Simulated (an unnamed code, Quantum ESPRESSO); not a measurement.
# Au: work function by face, part 2 of 6

Wanted: work functions of Au face by face, under two functionals.

Quantum ESPRESSO 7.5; plane-wave DFT, PBE, GBRV ultrasoft pseudopotentials; geometry and cross-check by the unnamed code with PAW datasets.

So far. Step 2 (Geometry from the unnamed code of (111)): The relaxation lowers the energy by 21 meV an atom. Held were the atoms numbered 3; the forces quoted are those on the free ones.

### 3. SCF with pw.x of (111), PBE

Both faces of the slab are alike, so a plain periodic cell serves and symmetry is kept.

Level of this step: plane-wave DFT, PBE, GBRV ultrasoft pseudopotentials (Quantum ESPRESSO 7.5).

Contents of 111.pbe.in:

```
&control
  prefix = '111.pbe'
  outdir = './out'
  pseudo_dir = './pseudo'
  calculation = 'scf'
  tprnfor = .true.
/
&system
  ibrav = 0
  nat = 5
  ntyp = 1
  ecutwfc = 40
  ecutrho = 200
  occupations = 'smearing'
  smearing = 'mv'
  degauss = 0.02
/
&electrons
  conv_thr = 1e-07
  mixing_beta = 0.4
  electron_maxstep = 120
  mixing_mode = 'local-TF'
/
ATOMIC_SPECIES
  Au  196.9666  au_pbe_v1.uspp.F.UPF
CELL_PARAMETERS angstrom
  2.88499566719813 0.00000000000000 0.00000000000000
  1.44249783359907 2.49847953760162 0.00000000000000
  0.00000000000000 0.00000000000000 25.42235639320000
ATOMIC_POSITIONS crystal
  Au  0.666666666667 0.666666666667 0.304297656428
  Au  0.000000000000 -0.000000000000 0.403254602528
  Au  0.333333333333 0.333333333333 0.500000000000
  Au  0.666666666667 0.666666666667 0.596745402956
  Au  -0.000000000000 0.000000000000 0.695702292351
K_POINTS automatic
  12 12 1 0 0 0
```

Run with:

```console
> OMP_NUM_THREADS=1 mpirun -n 4 pw.x -nk 4 -in 111.pbe.in > 111.pbe.out
```

Output:

```text
Program PWSCF v.7.5 starts
[citation notice left out]

     Parallel version (MPI & OpenMP), running on       4 processor cores
     Number of MPI processes:                 4
     Threads/MPI process:                     1

     MPI processes distributed on     1 nodes
[...]
Current dimensions of program PWSCF are:
     Max number of different atomic species (ntypx) = 10
     Max number of k-points (npk) =  40000
     Max angular momentum in pseudopotentials (lmaxx) =  4
     Message from routine setup:
     using ibrav=0 with symmetry is DISCOURAGED, use correct ibrav instead

     K-points division:     npool     =       4
     Subspace diagonalization in iterative solution of the eigenvalue problem:
     a serial algorithm will be used

     G-vector sticks info
     --------------------
     sticks:   dense  smooth     PW     G-vecs:    dense   smooth      PW
     Sum         421     313    109                59221    41965    7887

     Using Slab Decomposition

     bravais-lattice index     =            0
     lattice parameter (alat)  =       5.4519  a.u.
     unit-cell volume          =    1236.6117 (a.u.)^3
     number of atoms/cell      =            5
     number of atomic types    =            1
     number of electrons       =        55.00
     number of Kohn-Sham states=           34
     kinetic-energy cutoff     =      40.0000  Ry
     charge density cutoff     =     200.0000  Ry
     scf convergence threshold =      1.0E-07
     mixing beta               =       0.4000
     number of iterations used =            8  local-TF  mixing
     Exchange-correlation= SLA  PW   PBE  PBE
                           (   1   4   3   4   0   0   0)

     celldm(1)=   5.451852  celldm(2)=   0.000000  celldm(3)=   0.000000
     celldm(4)=   0.000000  celldm(5)=   0.000000  celldm(6)=   0.000000

     crystal axes: (cart. coord. in units of alat)
               a(1) = (   1.000000   0.000000   0.000000 )
               a(2) = (   0.500000   0.866025   0.000000 )
               a(3) = (   0.000000   0.000000   8.811922 )

     reciprocal axes: (cart. coord. in units 2 pi/alat)
               b(1) = (  1.000000 -0.577350  0.000000 )
               b(2) = (  0.000000  1.154701  0.000000 )
               b(3) = (  0.000000  0.000000  0.113483 )

     PseudoPot. # 1 for Au read from file:
     ./pseudo/au_pbe_v1.uspp.F.UPF
     Pseudo is Ultrasoft + core correction, Zval = 11.0
     Generated by new atomic code, or converted to UPF format
     Using radial grid of  985 points,  7 beta functions with:
                l(1) =   0
                l(2) =   0
                l(3) =   1
                l(4) =   1
                l(5) =   2
                l(6) =   2
                l(7) =   3
     Q(r) pseudized with  6 coefficients,  rinner =    1.900   1.900   1.900
                                                       1.900   1.900   1.900
                                                       1.900

     atomic species   valence    mass     pseudopotential
     Au               11.00   196.96660     Au( 1.00)

     12 Sym. Ops., with inversion, found ( 6 have fractional translation)

   Cartesian axes

     site n.     atom                  positions (alat units)
         1        Au     tau(   1) = (   1.0000000   0.5773503   2.6814472  )
         2        Au     tau(   2) = (   0.0000000   0.0000000   3.5534480  )
         3        Au     tau(   3) = (   0.5000000   0.2886751   4.4059609  )
         4        Au     tau(   4) = (   1.0000000   0.5773503   5.2584739  )
         5        Au     tau(   5) = (   0.0000000   0.0000000   6.1304742  )

     number of k points=    19  Marzari-Vanderbilt smearing, width (Ry)=  0.0200
                       cart. coord. in units 2pi/alat
        k(    1) = (   0.0000000   0.0000000   0.0000000), wk =   0.0138889
        k(    2) = (   0.0000000   0.0962250   0.0000000), wk =   0.0833333
        k(    3) = (   0.0000000   0.1924501   0.0000000), wk =   0.0833333
        k(    4) = (   0.0000000   0.2886751   0.0000000), wk =   0.0833333
        k(    5) = (   0.0000000   0.3849002   0.0000000), wk =   0.0833333
        k(    6) = (   0.0000000   0.4811252   0.0000000), wk =   0.0833333
        k(    7) = (   0.0000000  -0.5773503   0.0000000), wk =   0.0416667
        k(    8) = (   0.0833333   0.1443376   0.0000000), wk =   0.0833333
        k(    9) = (   0.0833333   0.2405626   0.0000000), wk =   0.1666667
        k(   10) = (   0.0833333   0.3367877   0.0000000), wk =   0.1666667
[...]
k(   19) = (   0.3333333  -0.5773503   0.0000000), wk =   0.0277778

     Dense  grid:    59221 G-vectors     FFT dimensions: (  27,  27, 225)

     Smooth grid:    41965 G-vectors     FFT dimensions: (  24,  24, 200)

     Check: negative core charge=   -0.000006

     Initial potential from superposition of free atoms

     starting charge      54.9994, renormalised to      55.0000

     negative rho (up, down):  4.686E-05 0.000E+00
     Starting wfcs are   45 randomized atomic wfcs

     Self-consistent Calculation

     iteration #  1     ecut=    40.00 Ry     beta= 0.40
     Davidson diagonalization with overlap
     ethr =  1.00E-02,  avg # of iterations =  4.7

     Threshold (ethr) on eigenvalues was too large:
     Diagonalizing with lowered threshold

     Davidson diagonalization with overlap
     ethr =  6.11E-04,  avg # of iterations =  1.5

     negative rho (up, down):  2.154E-03 0.000E+00

     total energy              =    -574.91131579 Ry
     estimated scf accuracy    <       0.36504487 Ry

     iteration #  2     ecut=    40.00 Ry     beta= 0.40
[...]
negative rho (up, down):  6.850E-03 0.000E+00

[...]
total energy              =    -574.87033608 Ry
     estimated scf accuracy    <       0.12831319 Ry

     iteration #  3     ecut=    40.00 Ry     beta= 0.40
[...]
negative rho (up, down):  6.673E-03 0.000E+00

[...]
total energy              =    -574.89564961 Ry
     estimated scf accuracy    <       0.00480864 Ry

     iteration #  4     ecut=    40.00 Ry     beta= 0.40
[...]
negative rho (up, down):  7.280E-03 0.000E+00

[...]
total energy              =    -574.89598983 Ry
     estimated scf accuracy    <       0.00255490 Ry

     iteration #  5     ecut=    40.00 Ry     beta= 0.40
[...]
negative rho (up, down):  6.634E-03 0.000E+00

[...]
total energy              =    -574.89615438 Ry
     estimated scf accuracy    <       0.00051223 Ry

     iteration #  6     ecut=    40.00 Ry     beta= 0.40
[...]
negative rho (up, down):  5.274E-03 0.000E+00

[...]
total energy              =    -574.89594282 Ry
     estimated scf accuracy    <       0.00073969 Ry

     iteration #  7     ecut=    40.00 Ry     beta= 0.40
[...]
negative rho (up, down):  3.300E-03 0.000E+00

[...]
total energy              =    -574.89611333 Ry
     estimated scf accuracy    <       0.00010526 Ry

     iteration #  8     ecut=    40.00 Ry     beta= 0.40
[...]
negative rho (up, down):  1.498E-03 0.000E+00

[...]
total energy              =    -574.89593486 Ry
     estimated scf accuracy    <       0.00052050 Ry

     iteration #  9     ecut=    40.00 Ry     beta= 0.40
[...]
negative rho (up, down):  3.353E-04 0.000E+00

[...]
total energy              =    -574.89599627 Ry
     estimated scf accuracy    <       0.00001860 Ry

     iteration # 10     ecut=    40.00 Ry     beta= 0.40
[...]
negative rho (up, down):  9.550E-05 0.000E+00

[...]
total energy              =    -574.89600057 Ry
     estimated scf accuracy    <       0.00000199 Ry

     iteration # 11     ecut=    40.00 Ry     beta= 0.40
[...]
negative rho (up, down):  9.293E-05 0.000E+00

[...]
total energy              =    -574.89600087 Ry
     estimated scf accuracy    <       0.00000176 Ry

     iteration # 12     ecut=    40.00 Ry     beta= 0.40
[...]
negative rho (up, down):  8.979E-05 0.000E+00

[...]
total energy              =    -574.89600054 Ry
     estimated scf accuracy    <       0.00000076 Ry

     iteration # 13     ecut=    40.00 Ry     beta= 0.40
[...]
negative rho (up, down):  7.204E-05 0.000E+00

[...]
End of self-consistent calculation

          k = 0.0000 0.0000 0.0000 (  5401 PWs)   bands (ev):

    -4.7852  -3.9639  -3.1190  -2.5833  -2.5717  -0.4180  -0.2713  -0.1086
    -0.1086   0.0033   0.0033   0.0309   0.0309   0.1776   0.4808   0.4808
     0.4834   0.4834   1.2270   1.3087   1.3087   1.5240   1.5240   1.8849
     1.8849   2.2506   2.2506   2.3564   2.3564   3.3696   4.3225   8.1813
     8.8617   9.0309

          k = 0.0000 0.0962 0.0000 (  5377 PWs)   bands (ev):

    -4.5710  -3.7521  -2.9095  -2.3900  -2.3662  -0.4273  -0.3597  -0.2060
    -0.0765   0.0120   0.0267   0.1167   0.1241   0.1665   0.3885   0.4300
     0.6022   0.6140   0.8232   1.2108   1.2350   1.5138   1.5723   1.8748
     1.9045   1.9840   2.2411   2.3563   2.3651   3.7718   4.9198   8.2969
     9.0217   9.1925

          k = 0.0000 0.1925 0.0000 (  5343 PWs)   bands (ev):

    -3.9675  -3.1726  -2.3605  -1.8976  -1.8334  -0.6855  -0.4845  -0.4034
    -0.1895  -0.1183   0.0598   0.2047   0.3409   0.3892   0.4092   0.4127
     0.5527   0.8720   0.9697   0.9965   1.1947   1.3148   1.4885   1.5171
     1.8420   1.9515   2.2131   2.3555   2.8917   4.4445   6.1403   8.6706
     9.5110   9.6791

          k = 0.0000 0.2887 0.0000 (  5292 PWs)   bands (ev):

    -3.1399  -2.4777  -1.8843  -1.5079  -1.3613  -1.0636  -0.6494  -0.4299
    -0.3513  -0.1392   0.0047   0.2655   0.4472   0.5160   0.7076   0.7664
     0.8942   1.0245   1.0709   1.1290   1.3906   1.4505   1.6131   1.7093
     1.8312   2.1749   2.2308   2.3546   3.4573   5.1213   7.5538   9.3633
    10.3281  10.4979

          k = 0.0000 0.3849 0.0000 (  5282 PWs)   bands (ev):

    -2.5153  -2.1360  -1.8943  -1.5714  -1.4045  -1.3395  -0.9418  -0.4419
    -0.2708   0.0152   0.3361   0.3891   0.3986   0.9066   0.9583   1.4121
     1.4129   1.4582   1.7138   1.7185   1.8116   1.8424   1.9785   2.1236
     2.2349   2.3155   2.4041   2.7176   4.2144   5.9458   8.8896  10.3782
    11.0716  11.3886

          k = 0.0000 0.4811 0.0000 (  5238 PWs)   bands (ev):

    -2.3685  -2.1846  -1.9852  -1.7837  -1.5446  -1.4595  -1.1301  -0.5392
    -0.2871  -0.1844   0.2843   0.6060   0.8365   0.8526   1.4553   1.5759
     1.8128   1.9735   2.2223   2.2724   2.3207   2.4033   2.4734   2.8147
     2.8199   2.9244   3.4125   4.0466   5.4563   7.1581   8.1493   8.8056
     9.6995  10.7105

[...]
the Fermi energy is     4.3269 ev

!    total energy              =    -574.89600071 Ry
     estimated scf accuracy    <       0.00000001 Ry
     smearing contrib. (-TS)   =      -0.00019552 Ry
     internal energy E=F+TS    =    -574.89580519 Ry

     The total energy is F=E-TS. E is the sum of the following terms:
     one-electron contribution =   -3131.15542490 Ry
     hartree contribution      =    1612.40934412 Ry
     xc contribution           =    -311.06593575 Ry
     ewald contribution        =    1254.91621134 Ry

     convergence has been achieved in  13 iterations

     negative rho (up, down):  7.204E-05 0.000E+00

     Forces acting on atoms (cartesian axes, Ry/au):

     atom    1 type  1   force =     0.00000000    0.00000000    0.00033315
     atom    2 type  1   force =     0.00000000    0.00000000   -0.00046593
     atom    3 type  1   force =     0.00000000   -0.00000000    0.00000000
     atom    4 type  1   force =     0.00000000    0.00000000    0.00046593
     atom    5 type  1   force =     0.00000000    0.00000000   -0.00033315

     Total force =     0.000810     Total SCF correction =     0.000266
     SCF correction compared to forces is large: reduce conv_thr to get better values

[...]
=------------------------------------------------------------------------------=
   JOB DONE.
=------------------------------------------------------------------------------=
```

Numbers from this step:

| Quantity | Value |
| --- | --- |
| free energy | -7821.8586 eV |
| Fermi energy | 4.327 eV |

### 4. Electrostatic potential of (111)

The vacuum level is read from the electrostatic potential (plot_num = 11), averaged over planes.

Contents of 111.pbe.pot.in:

```
&inputpp
  prefix = '111.pbe'
  outdir = './out'
  filplot = '111.pbe.pot.dat'
  plot_num = 11
/
```

Run with:

```console
> OMP_NUM_THREADS=1 mpirun -n 4 pp.x -in 111.pbe.pot.in > 111.pbe.pot.out
```

Output:

```text
[banner, memory and clock lines left out]
Program POST-PROC v.7.5 starts

          URL

     ./out/111.pbe.save/

     IMPORTANT: XC functional enforced from input :
     Exchange-correlation= PBE
                           (   1   4   3   4   0   0   0)
     Any further DFT definition will be discarded
     Please, verify this is what you really want

     Check: negative core charge=   -0.000006

     negative rho (up, down):  7.204E-05 0.000E+00

     Calling punch_plot, plot_num =  11
     Writing data to file  111.pbe.pot.dat
     Message from routine chdens:
     namelist plot not found or invalid, exiting
```

Numbers from this step:

```
work function of the upper face                                       : 5.332 eV
slope of the potential above                                          : 2.23e-4 eV/Å
upper vacuum line continued to the top atoms, over the Fermi level    : 5.330 eV
work function of the lower face                                       : 5.332 eV
slope of the potential below                                          : -1.17e-4 eV/Å
lower vacuum line continued to the bottom atoms, over the Fermi level : 5.331 eV
```

The potential energy, planar mean oscillates, so the rows of the table below give means over windows of 1.24 Å about each position, cut where the curve ends. Its maxima inside the range that stand out by 2 % of the span (Å: eV): 7.7: -1.68, 8.9: 1.52, 10.3: -2.11, 11.5: 1.06, 12.7: -2.10, 13.9: 1.06, 15.1: -2.11, 16.5: 1.52, 17.7: -1.68. Its minima: 7.3: -2.33, 8.1: -2.44, 9.8: -2.88, 10.6: -2.83, 12.3: -2.86, 13.1: -2.86, 14.8: -2.83, 15.6: -2.88, 17.3: -2.44, 18.1: -2.33.

Electrostatic potential energy of an electron; zero at the Fermi level. Table of potential energy, planar mean by z; means over each step:

z (Å), potential energy, planar mean (eV) and a bar from the least value:
```
     0.62       5.33 ##############################
     1.86       5.33 ##############################
     3.10       5.33 ##############################
     4.34       5.32 ##############################
     5.58       5.09 #############################
     6.82       0.75 ############
     8.06      -1.75 ##
     9.30      -0.47 #######
    10.54      -2.25 
    11.78      -0.78 ######
    13.02      -2.21 
    14.26      -0.81 ######
    15.50      -2.15 
    16.74      -0.29 ########
    17.98      -1.68 ##
    19.22       3.91 ########################
    20.46       5.29 ##############################
    21.70       5.33 ##############################
    22.94       5.33 ##############################
    24.18       5.33 ##############################
```

### 5. Self-consistent run of (111), LDA

The same atoms under a second functional.

Level of this step: plane-wave DFT, LDA, GBRV ultrasoft pseudopotentials (Quantum ESPRESSO 7.5).

111.lda.in is the input of step 3 with these lines changed:

```diff
@@ -1,3 +1,3 @@
 &control
-  prefix = '111.pbe'
+  prefix = '111.lda'
   outdir = './out'
@@ -24,3 +24,3 @@
 ATOMIC_SPECIES
-  Au  196.9666  au_pbe_v1.uspp.F.UPF
+  Au  196.9666  au_lda_v1.uspp.F.UPF
 CELL_PARAMETERS angstrom
```

Run with:

```console
> OMP_NUM_THREADS=1 mpirun -n 4 pw.x -nk 4 -in 111.lda.in > 111.lda.out
```

Output:

```text
[banner, memory and clock lines left out]
Program PWSCF v.7.5 starts
[...]
Message from routine setup:
[...]
number of electrons       =        55.00
     number of Kohn-Sham states=           34
     kinetic-energy cutoff     =      40.0000  Ry
     charge density cutoff     =     200.0000  Ry
[...]
number of k points=    19  Marzari-Vanderbilt smearing, width (Ry)=  0.0200
[...]
Dense  grid:    59221 G-vectors     FFT dimensions: (  27,  27, 225)
[...]
negative rho (up, down):  4.730E-05 0.000E+00
     Starting wfcs are   45 randomized atomic wfcs
[...]
negative rho (up, down):  2.502E-03 0.000E+00
[...]
estimated scf accuracy    <       0.42926082 Ry
[...]
negative rho (up, down):  7.944E-03 0.000E+00
[...]
estimated scf accuracy    <       0.14105733 Ry
[...]
negative rho (up, down):  7.625E-03 0.000E+00
[...]
estimated scf accuracy    <       0.00531367 Ry
[...]
negative rho (up, down):  8.260E-03 0.000E+00
[...]
estimated scf accuracy    <       0.00304342 Ry
[...]
negative rho (up, down):  7.655E-03 0.000E+00
[...]
estimated scf accuracy    <       0.00066767 Ry
[...]
negative rho (up, down):  6.550E-03 0.000E+00
[...]
estimated scf accuracy    <       0.00066070 Ry
[...]
negative rho (up, down):  4.026E-03 0.000E+00
[...]
estimated scf accuracy    <       0.00018009 Ry
[...]
negative rho (up, down):  1.291E-03 0.000E+00
[...]
estimated scf accuracy    <       0.00058532 Ry
[...]
negative rho (up, down):  5.930E-04 0.000E+00
[...]
estimated scf accuracy    <       0.00001922 Ry
[...]
negative rho (up, down):  2.235E-04 0.000E+00
[...]
estimated scf accuracy    <       0.00002541 Ry
[...]
negative rho (up, down):  1.139E-04 0.000E+00
[...]
estimated scf accuracy    <       0.00000051 Ry
[...]
negative rho (up, down):  1.092E-04 0.000E+00
[...]
estimated scf accuracy    <       0.00000123 Ry
[...]
negative rho (up, down):  7.630E-05 0.000E+00
[...]
the Fermi energy is     3.9142 ev
!    total energy              =    -574.48909258 Ry
     estimated scf accuracy    <       0.00000002 Ry
     smearing contrib. (-TS)   =      -0.00012005 Ry
     internal energy E=F+TS    =    -574.48897253 Ry
[...]
one-electron contribution =   -3131.13361574 Ry
     hartree contribution      =    1611.90291882 Ry
     xc contribution           =    -310.17448694 Ry
     ewald contribution        =    1254.91621134 Ry
     convergence has been achieved in  13 iterations
     negative rho (up, down):  7.630E-05 0.000E+00
[...]
Total force =     0.028121     Total SCF correction =     0.000548
[...]
```

Read from the output:

| Property | Result |
| --- | --- |
| free energy | -7816.3223 eV |
| Fermi energy | 3.914 eV |

### 6. Electrostatic potential of (111)

Contents of 111.lda.pot.in:

```
&inputpp
  prefix = '111.lda'
  outdir = './out'
  filplot = '111.lda.pot.dat'
  plot_num = 11
/
```

Run with:

```console
> OMP_NUM_THREADS=1 mpirun -n 4 pp.x -in 111.lda.pot.in > 111.lda.pot.out
```

Read from the output:

```
work function of the upper face                                       : 5.747 eV
slope of the potential above                                          : 1.55e-4 eV/Å
upper vacuum line continued to the top atoms, over the Fermi level    : 5.746 eV
work function of the lower face                                       : 5.747 eV
slope of the potential below                                          : -6.78e-5 eV/Å
lower vacuum line continued to the bottom atoms, over the Fermi level : 5.747 eV
```

On (111) the work function under LDA lies +0.42 eV from PBE's.

[end of part 2 of 6]

[Logs are printed without paths, hosts, clocks, repeated set-up lines and the standing remarks that a program may print on its own settings, such as how far it seeks lower states.]

[Hosts, paths, dates, database ids (printed as entryN), source tags and the programs' standing remarks are cut or masked in the printed files.]

[Maps of the electrostatic potential energy from the unnamed code leave out the sawtooth potential of an applied field or a dipole correction, so their vacuum need not be flat; planar profiles and work functions include it.]
